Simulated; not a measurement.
## Simulated STM of Pd(100)-p(2x2)-Li, bridge site

Aim: Tersoff-Hamann images and vacuum spectra of Pd(100)-p(2x2)-Li, bridge site.

Main program and level: unnamed code; plane-wave DFT, PBE, built-in PAW, in the first sound run; inputs show where later runs differ.

### Step 1. Starting point

The cell holds 17 atoms: 16 Pd and 1 Li. Its edges and angles: a = 5.501 Å, b = 5.501 Å, c = 25.185 Å, α = 90.0°, β = 90.0°, γ = 90.0°. Vacuum lies along c.

### Step 2. Relaxing the slab

The structure is relaxed first, because levels and dipoles at a surface follow the positions of the outer atoms.

Contents of input.yaml:

```yaml
crystal:
  lattice:
    - [5.5012907576, 0.0, 0.0]
    - [0.0, 5.5012907576, 0.0]
    - [0.0, 0.0, 25.1850092553]
  atoms:
    - { symbol: Pd, position: [0.25, 0.25, 0.3375023576] }
    - { symbol: Pd, position: [0.25, 0.75, 0.3375023576] }
    - { symbol: Pd, position: [0.75, 0.25, 0.3375023576] }
    - { symbol: Pd, position: [0.75, 0.75, 0.3375023576] }
    - { symbol: Pd, position: [0.0, 0.0, 0.4147308383] }
    - { symbol: Pd, position: [0.0, 0.5, 0.4147308383] }
    - { symbol: Pd, position: [0.5, 0.0, 0.4147308383] }
    - { symbol: Pd, position: [0.5, 0.5, 0.4147308383] }
    - { symbol: Pd, position: [0.25, 0.25, 0.4919593189] }
    - { symbol: Pd, position: [0.25, 0.75, 0.4919593189] }
    - { symbol: Pd, position: [0.75, 0.25, 0.4919593189] }
    - { symbol: Pd, position: [0.75, 0.75, 0.4919593189] }
    - { symbol: Pd, position: [0.0, 0.0, 0.5691877996] }
    - { symbol: Pd, position: [0.0, 0.5, 0.5691877996] }
    - { symbol: Pd, position: [0.5, 0.0, 0.5691877996] }
    - { symbol: Pd, position: [0.5, 0.5, 0.5691877996] }
    - { symbol: Li, position: [0.25, 0.0, 0.6624976424] }
kpoints:
  mp_grid: { grid: [5, 5, 1] }
hamiltonian:
  xc: pbe
scf:
  occupations: { method: fermi_dirac, width: 0.1 }
  convergence: { dr2_threshold: 1.0e-08 }
efield:
  axis: 3
  dipole_correction: true
  ramp_position: 0.97
  ramp_width: 0.06
relax:
  f_tol: 0.015
  max_steps: 90
  constraints: [{ sites: [0, 1, 2, 3, 4, 5, 6, 7] }]
output:
  write_potential: true
  write_density: true
  volumetric_format: npy
```

On the command line:

```console
dft run input.yaml --threads 4 --pin off --max-ram 12288MiB --backend cpu --events-out ev --progress --plain --runs-dir out
```

Planned after this: band densities for the images; A changed input; varying the input: scf.convergence.dr2_threshold = 1e-08. Settings of the main run: cutoff 420 eV, 12×12×1 k-mesh, Fermi-Dirac occupations, smearing width 0.05 eV, surface Pd(100)-p(2x2)-Li, bridge site, biases (-0.2, -0.7, -1.5, 0.2, 0.7, 1.5) V, heights (3, 4.5) Å, PAW set soft 2.

**Question.** What will these runs give for the filled states, sample bias -0.7 V, setpoint the mean density at 4.5 Å; and filled states, sample bias -1.5 V, setpoint the mean density at 4.5 Å?

An odd count of 291 valence electrons without spin polarisation leaves states at the Fermi level. The bright spots lie over Li in the filled states and over Li in the empty states, with corrugations from 0.22 to 0.85 Å. Between 3 and 5 Å the density falls as exp(−2κz) with κ from 0.64 to 0.93 Å⁻¹, so the current drops by a factor of 3.6 to 6.5 per ångström.

| Item | Value |
| --- | --- |
| work function | 2.63 eV |
| filled states, sample bias -0.2 V, setpoint the mean density at 3 Å | corrugation 0.46 Å, highest over Li |
| filled states, sample bias -0.7 V, setpoint the mean density at 3 Å | corrugation 0.40 Å, highest over Li |
| filled states, sample bias -0.7 V, setpoint the mean density at 4.5 Å | corrugation 0.22 Å, highest over Li |
| filled states, sample bias -1.5 V, setpoint the mean density at 3 Å | corrugation 0.38 Å, highest over Li |
| filled states, sample bias -1.5 V, setpoint the mean density at 4.5 Å | corrugation 0.22 Å, highest over Li |
| empty states, sample bias +0.2 V, setpoint the mean density at 3 Å | corrugation 0.49 Å, highest over Li |
| empty states, sample bias +0.2 V, setpoint the mean density at 4.5 Å | corrugation 0.29 Å, highest over Li |
| empty states, sample bias +0.7 V, setpoint the mean density at 3 Å | corrugation 0.58 Å, highest over Li |
| empty states, sample bias +0.7 V, setpoint the mean density at 4.5 Å | corrugation 0.30 Å, highest over Li |
| empty states, sample bias +1.5 V, setpoint the mean density at 3 Å | corrugation 0.85 Å, highest over Li |
| empty states, sample bias +1.5 V, setpoint the mean density at 4.5 Å | corrugation 0.39 Å, highest over Li |

The Tersoff-Hamann model takes an s-wave tip and leaves out forces between tip and sample. The in-plane cell was held at the value typed in, not relaxed. Spin-orbit coupling is left out, which matters for the bands of elements this heavy.

Wall times in the study that this comes from, which may hold more runs than are used here (PBE, LiPd16, 17 atoms, cutoff 420 eV), all on 4 threads of Arm Neoverse V1, shared host:

| run | k-mesh | wall time |
| --- | --- | --- |
| relaxation of atoms | 5×5×1 | 3.5 min |
| SCF and DOS | 12×12×1 | 6.8 min |
| SCF (altered settings) | 3×3×1 | 36 s |
| SCF (altered settings) | 12×12×1 | 6.2 min |

[Logs are printed without paths, hosts, clocks, repeated set-up lines and the standing remarks that a program may print on its own settings, such as how far it seeks lower states.]

[Hosts, paths, dates, database ids (printed as entryN), source tags and the programs' standing remarks are cut or masked in the printed files.]
